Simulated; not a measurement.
## 3-layer 1T-ZnBr2 (AA) in a perpendicular field

Wanted: the out-of-plane response of the 3-layer 1T-ZnBr2 (AA). A positive field points along +c.

Main program and level: unnamed code; plane-wave DFT, LDA, built-in PAW, in the first sound run; inputs show where later runs differ.

This is a report of a sequence of runs, with most program output left out.

### Step 1. Starting point

The cell holds 9 atoms: 6 Br and 3 Zn. Cell: a = 3.315 Å, b = 3.315 Å, c = 60.780 Å, α = 90.0°, β = 90.0°, γ = 120.0°. Regions: layer 1: 1T-ZnBr2, 3 atoms (2 Br and 1 Zn); layer 2: 1T-ZnBr2, 3 atoms (2 Br and 1 Zn); layer 3: 1T-ZnBr2, 3 atoms (2 Br and 1 Zn). Vacuum lies along c.

### Step 2. Relaxation

The starting cell is a guess, so the in-plane lattice and the atoms are relaxed first, with the slab cut off from its images along the normal.

Contents of input.yaml:

```yaml
crystal:
  lattice:
    - [3.314594, 0.0, 0.0]
    - [-1.657297, 2.8705226072, 0.0]
    - [0.0, 0.0, 60.7798983108]
  atoms:
    - { symbol: Br, position: [0.6666666667, 0.3333333333, 0.3775919447] }
    - { symbol: Zn, position: [0.0, 0.0, 0.4008449679] }
    - { symbol: Br, position: [0.3333333333, 0.6666666667, 0.424097991] }
    - { symbol: Br, position: [0.6666666667, 0.3333333333, 0.4767469768] }
    - { symbol: Zn, position: [0.0, 0.0, 0.5] }
    - { symbol: Br, position: [0.3333333333, 0.6666666667, 0.5232530232] }
    - { symbol: Br, position: [0.6666666667, 0.3333333333, 0.575902009] }
    - { symbol: Zn, position: [0.0, 0.0, 0.5991550321] }
    - { symbol: Br, position: [0.3333333333, 0.6666666667, 0.6224080553] }
  periodic: [true, true, false]
kpoints:
  mp_grid: { grid: [12, 12, 1] }
hamiltonian:
  xc: lda
scf:
  occupations: { method: fermi_dirac, width: 0.05 }
  convergence: { dr2_threshold: 1.0e-09 }
relax:
  f_tol: 0.004
  max_steps: 90
  cell: {}
output:
  write_potential: true
  write_density: true
  volumetric_format: npy
```

On the command line:

```sh
> dft run input.yaml --threads 4 --pin off --max-ram 12288MiB --backend cpu --events-out ev --progress --plain --runs-dir out
```

It took 87 s on 4 threads of Intel Xeon Platinum 8259CL at 2.50GHz (Skylake/Cascade Lake), shared host; peak memory 1.6 GiB.

Step by step:

```
step  energy less that of the first step (eV)  largest force component (eV/Å)  volume (Å³)
   1                                   0.0000                          2.0995       578.30
   2                                  -2.1441                          0.5178       635.99
   3                                  -2.5557                          0.4308       695.08
   4                                  -2.6191                          0.0284       702.38
   5                                  -2.6193                          0.0031       703.55
  6*                                  -2.6434                          0.0036       703.55
   7                                  -2.6437                          0.0010       705.81
   8                                  -2.6436                          0.0008       706.23
  9*                                  -2.6439                          0.0009       706.23
```

Relaxation steps marked * repeat the geometry before them on a plane-wave basis chosen anew for their cell, so energy and pressure can jump there.

The run keeps the 12 symmetry operations that it works with, so distortions that break them were not tested.

```
cell as run  before  after   change
      a (Å)   3.315  3.663  +10.5 %
      b (Å)   3.315  3.663  +10.5 %
```

The atoms that moved most (Å, along periodic axes as changes of fractional coordinates times the final cell, across vacuum about the mean position):

```
atom     dx     dy      dz  length
 Br9  0.000  0.000   0.070   0.070
 Br1  0.000  0.000  -0.070   0.070
 Br6  0.000  0.000   0.044   0.044
 Br4  0.000  0.000  -0.044   0.044
 Zn8  0.000  0.000   0.027   0.027
 Zn2  0.000  0.000  -0.027   0.027
 Br3  0.000  0.000   0.018   0.018
 Br7  0.000  0.000  -0.018   0.018
```

This step gave:

```
gap on the k-mesh : 3.281 eV
```

The lattice constant a goes from 3.315 to 3.663 Å.

### Step 3. Atoms held, field 0, start network

A sawtooth potential applies the field, turning back in the middle of the vacuum. With the dipole correction the typed value is the field outside the slab. The induced dipole is small, so the SCF threshold is tight.

The cell differs from the one that the last finished run ended in (c 60.780 → 33.019 Å).

Contents of input.yaml:

```yaml
crystal:
  lattice:
    - [3.6629192781, 0.0, 0.0]
    - [-1.8314596391, 3.1721811469, 0.0]
    - [0.0, 0.0, 33.0193598603]
  atoms:
    - { symbol: Br, position: [0.6666666667, 0.3333333333, 0.2725673677] }
    - { symbol: Zn, position: [0.0, 0.0, 0.3166566826] }
    - { symbol: Br, position: [0.3333333333, 0.6666666667, 0.3608213869] }
    - { symbol: Br, position: [0.6666666667, 0.3333333333, 0.455853005] }
    - { symbol: Zn, position: [0.0, 0.0, 0.5] }
    - { symbol: Br, position: [0.3333333333, 0.6666666667, 0.544146995] }
    - { symbol: Br, position: [0.6666666667, 0.3333333333, 0.6391786131] }
    - { symbol: Zn, position: [0.0, 0.0, 0.6833433174] }
    - { symbol: Br, position: [0.3333333333, 0.6666666667, 0.7274326323] }
kpoints:
  mp_grid: { grid: [18, 18, 1] }
  band_path:
    path: [[0, 0, 0], [0.5, 0, 0], [0.33333333, 0.33333333, 0], [0, 0, 0]]
    npoints: 16
hamiltonian:
  xc: lda
scf:
  occupations: { method: fermi_dirac, width: 0.02585 }
  convergence: { dr2_threshold: 1.0e-10 }
efield:
  axis: 3
  dipole_correction: true
  ramp_position: 0.97
  ramp_width: 0.06
  amplitude: 0
output:
  dos: { projected: true, e_range: [-6, 5] }
  bader: true
  write_potential: true
  write_density: true
  volumetric_format: npy
  elf: true
```

It took 54 s on 4 threads; peak memory 1.3 GiB.

Numbers from this step:

```yaml
gap_on_the_k_mesh: 3.276 eV
dipole_along_the_normal: -4.35e-7 e·Å
gap_along_the_path: 3.275 eV
smallest_direct_gap_along_the_path: 3.314 eV
ionisation_energy_upper_face: 6.999 eV
electron_affinity_upper_face: 3.724 eV
gap_the_smaller_of_path_and_mesh: 3.275 eV
```

Running mean over a fixed 2.8 Å (it still follows the layers) of the planar mean; the ramp of the sawtooth is left out. The electron's electrostatic potential energy less the Fermi level by z:

z (Å), electron's electrostatic potential energy less the Fermi level (eV) and a bar from the least value:
```
      3.5       5.35 ##############################
      4.0       5.35 ##############################
      4.5       5.35 ##############################
      5.0       5.34 ##############################
      5.5       5.34 ##############################
      6.0       5.31 ##############################
      6.5       5.18 ##############################
      7.0       4.52 ############################
      7.5       2.37 ######################
      8.0      -0.33 ################
      8.5      -2.23 ###########
      9.0      -4.10 ######
      9.5      -5.86 #
     10.0      -6.41 
     10.5      -6.37 
     11.0      -6.41 
     11.5      -5.61 ##
     12.0      -3.76 #######
     12.5      -2.05 ###########
     13.0      -0.56 ###############
     13.5       0.19 #################
     14.0      -0.66 ###############
     14.5      -2.15 ###########
     15.0      -3.90 ######
     15.5      -5.71 ##
     16.0      -6.41 
     16.5      -6.36 
     17.0      -6.41 
     17.5      -5.77 ##
     18.0      -3.97 ######
     18.5      -2.20 ###########
     19.0      -0.72 ###############
     19.5       0.17 #################
     20.0      -0.51 ###############
     20.5      -1.99 ###########
     21.0      -3.69 #######
     21.5      -5.55 ##
     22.0      -6.40 
     22.5      -6.37 
     23.0      -6.41 
     23.5      -5.92 #
     24.0      -4.18 ######
     24.5      -2.29 ###########
     25.0      -0.42 ###############
     25.5       2.26 ######################
     26.0       4.48 ############################
     26.5       5.17 ##############################
     27.0       5.31 ##############################
     27.5       5.34 ##############################
     28.0       5.34 ##############################
     28.5       5.35 ##############################
     29.0       5.35 ##############################
     29.5       5.35 ##############################
```

The density of states has structure finer than the step of the table below, so its rows give means over 0.2 eV, whole bins alone (the curve runs from -6 to 3.62 eV). Peaks (eV: height): -5.83: 15.5, -5.64: 7.98, -3.33: 13.5, -2.31: 24.5, -2.06: 35.6, 2.30: 9.54, 2.60: 9.35.

The density of states by energy, zero at the Fermi level of the run, which the smearing sets inside the gap; means over each step:

energy (eV), density of states (states/eV a cell) and a bar:
```
     -5.8        6.3 ###########
     -5.6        3.9 #######
     -5.4        4.2 #######
     -5.2        4.5 ########
     -5.0        5.3 #########
     -4.8        4.3 #######
     -4.6        3.7 ######
     -4.4        4.6 ########
     -4.2        5.5 #########
     -4.0        7.4 #############
     -3.8        8.3 ##############
     -3.6        8.8 ###############
     -3.4        9.8 #################
     -3.2        6.0 ##########
     -3.0        5.8 ##########
     -2.8        6.7 ###########
     -2.6        9.1 ###############
     -2.4       13.1 ######################
     -2.2       14.3 ########################
     -2.0       17.7 ##############################
     -1.8        9.0 ###############
     -1.6        0.8 #
     -1.4        0.0 
     -1.2        0.0 
     -1.0        0.0 
     -0.8        0.0 
     -0.6        0.0 
     -0.4        0.0 
     -0.2        0.0 
      0.0        0.0 
      0.2        0.0 
      0.4        0.0 
      0.6        0.0 
      0.8        0.0 
      1.0        0.0 
      1.2        0.0 
      1.4        0.0 
      1.6        0.3 
      1.8        1.9 ###
      2.0        2.9 #####
      2.2        4.1 #######
      2.4        5.5 #########
      2.6        6.6 ###########
      2.8        6.2 ###########
      3.0        2.6 ####
      3.2        0.0
```

Projected DOS per atom over height of the atomic layer and energy from the Fermi level. Layers: Br Zn Br Br Zn Br Br Zn Br from below.

Ten even steps from '_' (0.00 states/eV) to '@' (2.51 states/eV), each cell a mean:
```
__________________
__::____::____::__
..==....--....==..
__::____::____::__
__________________
__________________
__________________
__________________
__________________
__________________
__________________
__________________
++__**##__##**__++
@@__@@%%__%%@@__@@
++__====__====__++
==__--==__==--__==
**__++++__++++__**
==__====__====__==
::__::::__::::__::
::__--::__::--__::
::__::::__::::__::
::::::::::::::::::
```
Columns: height of the atomic layer (Å) from 9 to 24.0 (not evenly spaced); rows upwards: energy from the Fermi level (eV) from -5.96 to 3.58.

Electronic bands along the path, in eV, zero at the Fermi level of the run, which the smearing sets inside the gap:

```
  point  band 36  band 37  band 38  band 39  band 40  band 41  band 42  band 43
      Γ    -1.72    -1.72    -1.68    -1.68     1.63     2.07     2.61     3.66
halfway    -1.99    -1.88    -1.79    -1.71     2.50     2.70     2.90     4.33
      M    -2.23    -2.06    -1.95    -1.85     1.62     1.68     1.82     4.33
halfway    -2.37    -2.34    -2.15    -2.06     2.23     2.30     2.36     5.02
      K    -2.43    -2.43    -2.14    -2.14     2.28     2.61     2.93     5.38
halfway    -2.37    -2.24    -1.99    -1.87     2.86     2.92     2.95     5.19
      Γ    -1.72    -1.72    -1.68    -1.68     1.63     2.07     2.61     3.66
```

Valence density in the ca plane at fractional y = 0.000, with atoms of Zn within 0.2 Å of it. It is the smooth field of the valence electrons, not physical close to the nuclei.

Values in e/Å³, 6 rows by 16 columns, each cell a mean:
```
 0  0  0  0  0  0  0  0  5  3  0  0  0  0  5  3
 0  0  0  0  0  0  0  0  0  0  0  0  0  0  0  0
 0  0  0  0  0  0  0  0  0  0  0  0  0  0  0  0
 0  0  0  0  0  0  0  0  0  0  0  0  0  0  0  0
 0  0  0  0  0  0  0  0  1  0  0  0  0  0  1  0
 0  0  0  0  0  0  0  0 10  5  0  0  0  0 10  6
```
Columns run along c (16.0 Å, from fractional 0.05 to 0.54 of the cell), rows up along a (3.7 Å). Atoms in or near the plane, at fractional coordinates: Zn at (0.32, 0.00), Zn at (0.50, 0.00).

Electrostatic potential energy in the ca plane at fractional y = 0.000, with atoms of Zn within 0.2 Å of it. With pseudopotentials it is smooth inside the atoms' cores, unlike the true potential.

Ten even steps from '0' (-34 eV) to '9' (6 eV), each cell a mean:
```
99999999999999999999983000389999999998610016
99999999999999999999986213689999999999841147
99999999999999999999988767889999999998887788
99999999999999999998888888888899999988888888
99999999999999999998888999888899999888899998
99999999999999999998888999888899999888899998
99999999999999999999888888888999999988888888
99999999999999999999987545789999999999864468
99999999999999999999984000589999999998720027
99999999999999999999972000379999999998500005
```
Columns run along c (16.0 Å, from fractional 0.05 to 0.54 of the cell; values clipped at the 3rd and 97th percentile), rows up along a (3.7 Å). Atoms in or near the plane, at fractional coordinates: Zn at (0.32, 0.00), Zn at (0.50, 0.00).

ELF in the ca plane at fractional y = 0.000, with atoms of Zn within 0.2 Å of it. It is the smooth field of the valence electrons, not physical close to the nuclei.

Ten even steps from '0' (0.00) to '9' (0.80), each cell a mean:
```
00000000000000000000111000111000000001110011
00000000000000000012221111122210000122211112
00000000000000001356653111356641003566421124
00000000000000013689985212689973015899741147
00000000000000024799997313799983016999851148
00000000000000014789996212699983016999841148
00000000000000012468874212478762014788631135
00000000000000000134432111234420001344221122
00000000000000000001111000111100000011110011
00000000000000000000111000111000000001100001
```
Columns run along c (16.0 Å, from fractional 0.05 to 0.54 of the cell), rows up along a (3.7 Å). Atoms in or near the plane, at fractional coordinates: Zn at (0.32, 0.00), Zn at (0.50, 0.00).

The gap is 3.28 eV, with the valence edge 7.00 eV and the conduction edge 3.72 eV under the upper vacuum level.

### Step 4. Atoms held, field 0.05 V/Å

input.yaml, as its differences from that of step 3:

```diff
@@ -30,6 +30,4 @@
   ramp_width: 0.06
-  amplitude: 0
+  amplitude: 0.05
 output:
-  dos: { projected: true, e_range: [-6, 5] }
-  bader: true
   write_potential: true
@@ -37,2 +35 @@
   volumetric_format: npy
-  elf: true
```

Wall time 31 s (4 threads); peak memory 1.2 GiB.

The dipole is 0.0442 e·Å, and the gap 3.204 eV.

### Step 5. Atoms held, field -0.05 V/Å

input.yaml, as its differences from that of step 4:

```diff
@@ -30,3 +30,3 @@
   ramp_width: 0.06
-  amplitude: 0.05
+  amplitude: -0.05
 output:
```

The job ended after 31 s (4 threads; peak memory 1.1 GiB; 2 min of CPU time).

The dipole is -0.0442 e·Å, and the gap 3.204 eV.

### Step 6. Single point, field 0.1 V/Å

input.yaml, as its differences from that of step 5:

```diff
@@ -28,5 +28,5 @@
   dipole_correction: true
-  ramp_position: 0.97
-  ramp_width: 0.06
-  amplitude: -0.05
+  ramp_position: 0.9667
+  ramp_width: 0.0666
+  amplitude: 0.1
 output:
```

It took 31 s on 4 threads; peak memory 1.2 GiB; 2 min of CPU time.

The dipole is 0.0884 e·Å, and the gap 3.079 eV.

### Step 7. Atoms held, field 0.2 V/Å

input.yaml, as its differences from that of step 6:

```diff
@@ -30,3 +30,3 @@
   ramp_width: 0.0666
-  amplitude: 0.1
+  amplitude: 0.2
 output:
```

It took 33 s on 4 threads; peak memory 1.2 GiB; 2.1 min of CPU time.

The dipole is 0.177 e·Å, and the gap 2.799 eV.

### Step 8. Atoms held, field 0.3 V/Å

input.yaml, as its differences from that of step 7:

```diff
@@ -28,6 +28,8 @@
   dipole_correction: true
-  ramp_position: 0.9667
-  ramp_width: 0.0666
-  amplitude: 0.2
+  ramp_position: 0.9645
+  ramp_width: 0.071
+  amplitude: 0.3
 output:
+  dos: { projected: true, e_range: [-6, 5] }
+  bader: true
   write_potential: true
@@ -35 +37,2 @@
   volumetric_format: npy
+  elf: true
```

The job ended after 57 s (4 threads; peak memory 1.3 GiB; 3.8 min of CPU time).

The dipole is 0.265 e·Å, and the gap 2.508 eV.

(Part 1 of 3 ends here.)

[Logs are printed without paths, hosts, clocks, repeated set-up lines and the standing remarks that a program may print on its own settings, such as how far it seeks lower states.]

[Hosts, paths, dates, database ids (printed as entryN), source tags and the programs' standing remarks are cut or masked in the printed files.]

[Maps of the electrostatic potential energy from the program leave out the sawtooth potential of an applied field or a dipole correction, so their vacuum need not be flat; planar profiles and work functions include it.]

[The density of states shown here was stored with 400 of the rows of the run's finer table, so its peaks can read low, often by over a quarter, or be missed, and its means over a window can be off by a tenth or more.]
